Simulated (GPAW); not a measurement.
# 1T-SbSCl monolayer in an electric field, part 2 of 2

Wanted: the out-of-plane polarisability of 1T-SbSCl monolayer.

GPAW 26.7.0; GPAW, PAW setups; layer in a repeated cell with vacuum, relaxation of atoms and in-plane cell (the session's first sound run).

So far. Step 9 (In a field): The dipole is now 0.103 e Å, against 0.034 in the run without a field.

### 10. In a field

Level of this step: GPAW, PAW setups; slab in vacuum (GPAW).

run.py

```python
import json
import numpy as np
from ase import Atoms
from gpaw import GPAW, PW
from gpaw.external import ConstantElectricField

slab = Atoms(
    ['Cl', 'Sb', 'S'],
    positions=[
        [1.96963, 1.13716, 7.00000],
        [0.00000, -0.00000, 8.74598],
        [-0.00000, 2.27433, 10.15959]],
    cell=[[3.93925, -0.0, 0.0], [-1.96963, 3.41148, 0.0], [0.0, 0.0, 17.1596]],
    pbc=[True, True, False])

slab.calc = GPAW(mode=PW(400), xc='PBE', kpts={'size': (9, 9, 1), 'gamma': True},
                 occupations={'name': 'fermi-dirac', 'width': 0.05}, nbands='160%',
                 convergence={'density': 1e-05}, maxiter=200,
                 poissonsolver={'dipolelayer': 'xy'},
                 external=ConstantElectricField(0.3, [0, 0, 1]),
                 symmetry={'tolerance': 1e-3}, txt='slab.txt')
result = {}
energy = slab.get_potential_energy()
fermi = slab.calc.get_fermi_level()
v = slab.calc.get_electrostatic_potential().mean((0, 1)) - fermi
n = slab.calc.get_pseudo_density().mean((0, 1))
L = slab.cell[2, 2]
z = np.arange(len(v)) * L / len(v)
low, high = slab.positions[:, 2].min(), slab.positions[:, 2].max()
below, above = np.interp([low - 4.8, high + 4.8], z, v)
slopes = [np.interp(x, z, np.gradient(v, z)) for x in (low - 4.8, high + 4.8)]
eps = np.array([[slab.calc.get_eigenvalues(k, s) for k in range(len(slab.calc.get_ibz_k_points()))]
                for s in range(slab.calc.get_number_of_spins())]) - fermi
top, bottom = eps[eps < 0].max(), eps[eps > 0].min()
dipole = slab.get_dipole_moment()[2]
print(f'energy {energy:.4f} eV, Fermi level {fermi:.4f} eV, dipole {dipole:.5f} e A')
print(f'potential 4.8 A off the faces, from the Fermi level: lower {below:.4f} eV, upper {above:.4f} eV')
print(f'slope of the potential there: lower {slopes[0]:.5f}, upper {slopes[1]:.5f} eV/A')
print(f'nearest levels on the mesh: {top:.4f} and {bottom:.4f} eV')
print('magnetic moment', round(slab.get_magnetic_moment(), 3))
result.update(energy=energy, fermi=fermi, dipole=dipole, below=below, above=above, slopes=slopes, edges=[top, bottom],
              z=z.tolist(), v=v.tolist(), n=n.tolist(), positions=slab.positions.tolist(),
              forces=slab.get_forces(apply_constraint=False).tolist(), moments=slab.get_magnetic_moments().tolist())
json.dump(result, open('result.json', 'w'))
```

Run with:

```bash
OMP_NUM_THREADS=1 OPENBLAS_NUM_THREADS=1 python run.py
```

The program printed:

```text
energy -11.6580 eV, Fermi level -2.2289 eV, dipole 0.13827 e A
potential 4.8 A off the faces, from the Fermi level: lower 6.6161 eV, upper 4.7543 eV
slope of the potential there: lower -0.00006, upper 0.00006 eV/A
nearest levels on the mesh: -0.7474 and 0.6420 eV
magnetic moment 0.0
```

It took 36 s on 1 thread of Intel Xeon at 2.60GHz (Ice Lake), shared host; peak memory 0.29 GiB.

The electrostatic potential energy of an electron (without an applied field's), less the Fermi level, planar mean by z:

z (Å), electrostatic potential energy of an electron (without an applied field's), less the Fermi level, planar mean (eV) and a bar from the least value:
```
      0.0        5.7 #############################
      0.5        6.6 ##############################
      1.0        6.6 ##############################
      1.5        6.6 ##############################
      2.0        6.6 ##############################
      2.5        6.6 ##############################
      3.0        6.6 ##############################
      3.5        6.6 ##############################
      4.0        6.6 ##############################
      4.5        6.6 ##############################
      5.0        6.6 ##############################
      5.5        6.4 ##############################
      6.0        5.4 ############################
      6.5        0.4 #####################
      7.0       -9.7 #####
      7.5       -2.2 #################
      8.0       -2.7 ################
      8.5      -12.8 #
      9.0      -13.2 
      9.5       -6.0 ###########
     10.0      -11.0 ###
     10.5       -5.5 ############
     11.0        2.3 #######################
     11.5        4.2 ##########################
     12.0        4.7 ###########################
     12.5        4.7 ###########################
     13.0        4.7 ###########################
     13.5        4.8 ###########################
     14.0        4.8 ###########################
     14.5        4.8 ###########################
     15.0        4.8 ###########################
     15.5        4.8 ###########################
     16.0        4.8 ###########################
     16.5        4.8 ###########################
     17.0        5.3 ############################
```

The dipole is now 0.138 e Å, against 0.034 in the run without a field.

### 11. The series

The members are put on one axis.

This step: induced dipole against applied field (GPAW 26.7.0).

Dipole along the normal against field:

```csv
field (V/Å),dipole along the normal (e·Å)
-0.200,-0.0360
-0.100,-0.00110
-0.050,0.0163
0.000,0.0338
0.050,0.0512
0.100,0.0686
0.200,0.103
0.300,0.138
```

### 12. Summary of results

```yaml
work_function_upper_and_lower_face_fermi_level_placed_in_the_gap_by_the_smearing: 5.491 and 5.946 eV
ionisation_energy_from_the_upper_face_highest_filled_level_on_the_mesh: 6.25 eV
electron_affinity_from_the_upper_face_lowest_empty_kohn_sham_level_on_the_mesh: 4.84 eV
dipole_along_the_normal: 0.0338 e Å
induced_dipole_per_field: 0.349 e Å per V/Å
out_of_plane_polarisability_per_area_alpha_eps_0_a: 4.69 Å
```

What this shows: The field induces 0.349 e Å per V/Å, a polarisable thickness α/(ε0 A) of 4.69 Å beside 3.16 Å between the outermost nuclei. A perfect conductor would give the distance between its two image planes; a dielectric of thickness t gives t(1 - 1/ε). The two faces differ by 0.45 eV, the step that the slab's dipole makes (e p/(ε0 A) gives 0.46 eV), so the dipole layer is needed. The levels nearest the Fermi level on the mesh lie 1.40 eV apart, so the slab is gapped there: the smearing puts the Fermi level inside the gap, and from either face the ionisation energy is the work function plus 0.76 eV. Both are Kohn-Sham levels on the mesh, and semilocal gaps are too small, so the affinity tends to come out too large and the ionisation energy too small. The induced dipole is linear in the field over this range. With elements this heavy, spin-orbit coupling can move band edges by tenths of an eV. The relaxation of atoms and cell ran in a fully periodic cell without the dipole layer, so the atoms of this polar layer felt a small spurious field. The layer's cell and atoms come from the relaxation; spin-orbit coupling and temperature are left out.

[Logs are printed without paths, hosts, clocks, repeated set-up lines and the standing remarks that a program may print on its own settings, such as how far it seeks lower states.]

[Hosts, paths, dates, database ids (printed as entryN), source tags and the programs' standing remarks are cut or masked in the printed files.]
